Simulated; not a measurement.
# TiC/GaN/TaC: conductance against the thickness of the layer, part 7 of 7

Wanted: T(E), the conductance and its decay constant for TiC/GaN/TaC. The lower electrode is TiC rock salt(111), the upper one TaC rock salt(111); the barrier is GaN wurtzite(0001) (whole bilayers). In the first transport cell, after relaxation, the nearest pair of electrode and barrier is C–N at 3.14 Å, at a slant, too long for a bond, at the lower face and C–Ga at 2.52 Å, at a slant, at the upper one. A gap without bonds adds to the barrier. All share a net of side 3.062 Å, which strains the lower electrode by +0.0 %, the upper one by -3.3 % and the barrier by -4.9 %, against typed lattice constants near PBE's. The first steps treat the bulk electrodes alone.

PBE DFT, plane waves, PAW files (the session's first sound run).

So far, transmission at the Fermi level (a spin, zone mean): step 5 (T(E) of the junction) 0.0404; step 6 (conductance, atomic planes in the barrier 4, gap between the electrodes 7.79 Å) 0.136; step 7 (conductance on a fine mesh, 38 atoms) 0.0351; step 12 (a check of the settings, 38 atoms: scf.algorithm = "density_mixing") 0.0404. Also channels of the lower lead: step 5 0.333; step 7 0.36; step 12 0.333.

**13. A check of the settings, 34 atoms: total_charge = -1 and crystal.symmetry = {"detect": false}**

This step: PBE DFT, plane waves, PAW files; ballistic transmission by layer matching between semi-infinite leads; changed: total_charge = -1, crystal.symmetry = {"detect": false}.

System of this step: TiC/GaN/TaC. The cell holds 34 atoms: 16 C, 7 Ti, 2 N, 2 Ga and 7 Ta. Cell: a = 3.062 Å, b = 3.062 Å, c = 57.245 Å, α = 90.0°, β = 90.0°, γ = 120.0°. Regions: left electrode, 15 atoms (8 C and 7 Ti); barrier, 4 atoms (2 N and 2 Ga); right electrode, 15 atoms (8 C and 7 Ta). Vacuum lies along c. The cell carries charge −1.

This run repeats an earlier one, its twin (the conductance run, 4 atomic planes between the electrodes), with two settings changed (crystal.symmetry.detect, total_charge; files written aside). It is meant to test whether the numerical route changes the result or only the time and what a charged cell does. Where the input is shown as a difference, that is against the step before, not the twin.

The input, input.yaml:

```yaml
crystal:
  lattice:
    - [3.062, 0.0, 0.0]
    - [-1.531, 2.6517697864, 0.0]
    - [0.0, 0.0, 57.2451217212]
  atoms:
    - { symbol: C, position: [0.66666667, 0.33333333, 0.1222811619] }
    - { symbol: Ti, position: [0.0, 0.0, 0.1441406594] }
    - { symbol: C, position: [0.33333333, 0.66666667, 0.1660001568] }
    - { symbol: Ti, position: [0.66666667, 0.33333333, 0.1878596543] }
    - { symbol: C, position: [0.0, 0.0, 0.2097191517] }
    - { symbol: Ti, position: [0.33333333, 0.66666667, 0.2315786491] }
    - { symbol: C, position: [0.66666667, 0.33333333, 0.2534381466] }
    - { symbol: Ti, position: [0.0, 0.0, 0.275297644] }
    - { symbol: C, position: [0.33333333, 0.66666667, 0.2971571414] }
    - { symbol: Ti, position: [0.66666667, 0.33333333, 0.3190166389] }
    - { symbol: C, position: [0.0, 0.0, 0.3408761363] }
    - { symbol: Ti, position: [0.33333333, 0.66666667, 0.3627356337] }
    - { symbol: C, position: [0.66666667, 0.33333333, 0.3845951312] }
    - { symbol: Ti, position: [0.0, 0.0, 0.4064546286] }
    - { symbol: C, position: [0.33333333, 0.66666667, 0.4212019526] }
    - { symbol: "N", position: [0.66666667, 0.33333333, 0.466547195] }
    - { symbol: Ga, position: [0.0, 0.0, 0.4764027444] }
    - { symbol: "N", position: [0.0, 0.0, 0.5120069637] }
    - { symbol: Ga, position: [0.66666667, 0.33333333, 0.525869369] }
    - { symbol: C, position: [0.0, 0.0, 0.5573024087] }
    - { symbol: Ta, position: [0.33333333, 0.66666667, 0.5771581057] }
    - { symbol: C, position: [0.66666667, 0.33333333, 0.600278162] }
    - { symbol: Ta, position: [0.0, 0.0, 0.6233982183] }
    - { symbol: C, position: [0.33333333, 0.66666667, 0.6465182747] }
    - { symbol: Ta, position: [0.66666667, 0.33333333, 0.669638331] }
    - { symbol: C, position: [0.0, 0.0, 0.6927583873] }
    - { symbol: Ta, position: [0.33333333, 0.66666667, 0.7158784437] }
    - { symbol: C, position: [0.66666667, 0.33333333, 0.7389985] }
    - { symbol: Ta, position: [0.0, 0.0, 0.7621185564] }
    - { symbol: C, position: [0.33333333, 0.66666667, 0.7852386127] }
    - { symbol: Ta, position: [0.66666667, 0.33333333, 0.808358669] }
    - { symbol: C, position: [0.0, 0.0, 0.8314787254] }
    - { symbol: Ta, position: [0.33333333, 0.66666667, 0.8545987817] }
    - { symbol: C, position: [0.66666667, 0.33333333, 0.8777188381] }
  symmetry: { detect: false }
kpoints:
  mp_grid: { grid: [12, 12, 1] }
scf:
  occupations: { method: fermi_dirac, width: 0.1 }
  max_iter: 150
hamiltonian:
  xc: pbe
output:
  transmission:
    kmesh: [30, 30]
    e_range: [-0.26, 0.27]
    de: 0.0375
    leads: [[6, 8], [26, 28]]
total_charge: -1
```

Started as:

```
> dft run input.yaml --threads 4 --pin off --max-ram 12288MiB --backend cpu --events-out ev --progress --plain --runs-dir out
```

Numbers of over 12 decimals in the logs are rounded to 6 here.

Output:

```text
[...]
Crystal: 34 atoms, lattice volume = 464.814 Å³
Basis set: ecut = 420 eV, 9047 PW (Γ)
Bands: 172, of which v1, the nominal top of the filled ones, is band 138 counted from 1 (137 counted from 0)
Symmetry: 1 space group operations
k-points: 74 of 144 (time reversal used)
[...]
SCF iter   1: F=—  HF=-100121.926578 eV  |F-HF|=—  |Δ(HF+E_count)|=         —  Δρ=4.58e-1  dr2=3.08e5  ethr=1.77e-3  ⟨swp⟩=20.1  Hψ=137276  notcnv=0  defer=866
[...]
SCF iter  33: F=-99366.120987 eV  HF=-99366.120987 eV  |F-HF|=9.08e-9  |Δ(HF+E_count)|=   7.62e-8  Δρ=1.61e-6  dr2=3.40e-8  ethr=3.62e-11  ⟨swp⟩=22.8  Hψ=76007  notcnv=0
SCF 1 converged in 33 iterations: F = -99366.120987 eV  dr2 = 3.40e-8
[...]
transmission: 1906 of 18984 steps passed
transmission: 3804 of 18984 steps passed
[...]
transmission: 18984 of 18984 steps passed
SCF converged after 33 iterations
Free energy (F): -99366.120987 eV
[...]
Internal energy: -99365.617157 eV  (E = F + TS)
E sigma→0 (E₀):  -99365.869072 eV
Entropy (-TS):   -0.503830 eV (-14.819 meV/atom)
Fermi energy:    11.589378 eV
[...]
--- Band table (eV; the first three rows and the last of 74) ---
  k-point 0: bands = [... 134 lower, 11.6812, 11.8152, 11.8152, 11.9169, 11.9169, 11.9794, 11.9794, 12.0554, ... 30 higher]
  k-point 1: bands = [... 134 lower, 11.5718, 11.6943, 11.7240, 11.8548, 11.8875, 11.9392, 12.0017, 12.0401, ... 30 higher]
  k-point 2: bands = [... 134 lower, 11.3624, 11.4666, 11.4749, 11.4766, 11.6065, 11.7904, 11.9474, 12.0422, ... 30 higher]
  k-point 73: bands = [... 134 lower, 10.9250, 11.1065, 11.3045, 11.5280, 11.5868, 11.6003, 11.8061, 11.8819, ... 30 higher]
--- Transmission ---
  basis      : 73 plane waves across, 42 finite elements along
  points     : 452, standing for a mesh of 30 x 30
[...]
filled         : 2.4 meV over the level at which it is neutral
    channels       : 4.200000e-1 a spin
[...]
slowest decay  : 0.0409 /Å at (0.1333, 0.0000)
[...]
filled         : 23.1 meV under the level at which it is neutral
    channels       : 1.206667e0 a spin
[...]
slowest decay  : 0.1615 /Å at (0.3333, 0.3667)
  junction   : crystal 0 to crystal 1, 15.66 to 40.85 Å
    transmission   : 1.395842e-1 a spin
[...]
resistance     : 5.8297e-3 Ω µm² beyond half of each lead's own
```

Elapsed: 79 min, on 4 threads of Arm Neoverse V1, shared host; peak memory 4.5 GiB; 5.1 h of CPU time.

Numbers from this step:

* free energy: -99366.1210 eV
* Fermi energy: 11.59 eV
* transmission at the Fermi level (a spin, zone mean): 0.1396
* channels of the lower lead: 0.42
* channels of the upper lead: 1.207
* potential step in the lower lead: 13.4 meV
* ballistic conductance of the lower lead: 3.90e14 S/m²
* potential step in the upper lead: 22.8 meV
* ballistic conductance of the upper lead: 1.15e15 S/m²
* junction conductance: 1.33e14 S/m²
* error estimates by source, in the log's order: 0, 0, 14.4, 21.5, 3.6 %
* resistance-area product beyond the leads: 0.005830 Ω um²

One spin. Transmission, zone mean against energy, zero at the Fermi level:

```
energy (eV)  transmission, zone mean
     -0.260                   0.0921
     -0.223                    0.107
     -0.185                    0.112
     -0.147                    0.145
     -0.110                    0.155
     -0.072                    0.156
     -0.035                    0.148
      0.003                    0.140
      0.040                    0.126
      0.077                    0.133
      0.115                    0.120
      0.152                    0.116
      0.190                   0.0855
      0.228                   0.0751
      0.265                   0.0726
```

One spin. The open channels, zone mean by energy, zero at the Fermi level:

```
energy (eV)  lower lead  upper lead
     -0.260         0.3        1.12
     -0.223       0.327        1.12
     -0.185       0.307        1.12
     -0.147        0.36        1.16
     -0.110        0.36        1.19
     -0.072       0.387        1.19
     -0.035         0.4        1.21
      0.003        0.42        1.21
      0.040       0.413         1.2
      0.077        0.44        1.23
      0.115        0.48        1.23
      0.152         0.5        1.23
      0.190         0.5        1.23
      0.228       0.513        1.23
      0.265       0.527        1.26
```

Transmission over k1 and k2. At 0.0025 eV from the Fermi level.

Values, 12 rows by 16 columns, each cell a mean:
```
0.052 0.127 0.105 0.020 0.000 0.000 0.011 0.136 0.152 0.004 0.000 0.000 0.000 0.000 0.000 0.000
0.001 0.182 0.198 0.427 0.103 0.000 0.052 0.536 0.168 0.155 0.000 0.000 0.000 0.000 0.000 0.000
0.000 0.000 0.359 0.754 0.717 0.083 0.033 0.645 0.728 0.507 0.000 0.000 0.000 0.000 0.000 0.000
0.000 0.000 0.000 0.177 0.368 0.321 0.000 0.136 0.525 0.205 0.000 0.000 0.000 0.000 0.000 0.000
0.001 0.058 0.157 0.151 0.019 0.000 0.069 0.180 0.103 0.003 0.000 0.085 0.180 0.107 0.014 0.000
0.093 0.223 0.331 0.708 0.539 0.206 0.136 0.468 0.475 0.201 0.110 0.542 0.797 0.361 0.147 0.107
0.010 0.029 0.175 0.518 0.630 0.198 0.006 0.175 0.421 0.320 0.030 0.136 0.450 0.597 0.303 0.064
0.000 0.000 0.000 0.000 0.000 0.000 0.000 0.080 0.122 0.040 0.057 0.112 0.000 0.000 0.000 0.000
0.000 0.000 0.000 0.000 0.000 0.000 0.046 0.703 0.606 0.074 0.050 0.475 0.627 0.276 0.000 0.000
0.000 0.000 0.000 0.000 0.000 0.000 0.046 0.560 0.609 0.479 0.000 0.177 0.740 0.527 0.251 0.000
0.000 0.000 0.000 0.000 0.000 0.000 0.005 0.109 0.175 0.295 0.000 0.000 0.060 0.259 0.178 0.087
0.052 0.001 0.000 0.000 0.000 0.000 0.000 0.013 0.140 0.023 0.000 0.000 0.000 0.004 0.035 0.084
```
Columns: k1 (b1) from -0.5 to 0.467; rows upwards: k2 (b2) from -0.5 to 0.467.

The conductance is 1.3e14 S/m² against 1.3e14 S/m² in the twin: a change of +5 %, at 32 times the CPU time.

**14. Outcome**

| Item | Value |
| --- | --- |
| 1/G at 7.79 Å gap | 0.00792 Ω um² |
| 1/G at 23.9 Å gap | 0.448 Ω um² |
| decay constant β | 0.25 Å⁻¹ |

What this shows: A fit of ln G against d gives β = 0.25 Å⁻¹, and step by step the slopes are 0.23, 0.23 and 0.30 Å⁻¹. They differ by more than a fifth, so the fit is an average; how much of this is a real bend and how much error of the runs wasn't traced. A transmission of 0.040 across 13 Å is too high for tunnelling deep in a gap, so the spacer works as a low barrier at best. The program's largest error estimate on these conductances is 62 %, from the leads' potential steps, in the run that gave 1.3e14 S/m². No spin-orbit coupling, phonons, disorder or image charges enter; the interfaces are ordered, one cell wide and lattice-matched by strain. Semilocal gaps are too small, which can bring a band edge of the barrier nearer to the Fermi level than it is.

[Logs are printed without paths, hosts, clocks, repeated set-up lines and the standing remarks that a program may print on its own settings, such as how far it seeks lower states.]

[Hosts, paths, dates, database ids (printed as entryN), source tags and the programs' standing remarks are cut or masked in the printed files.]
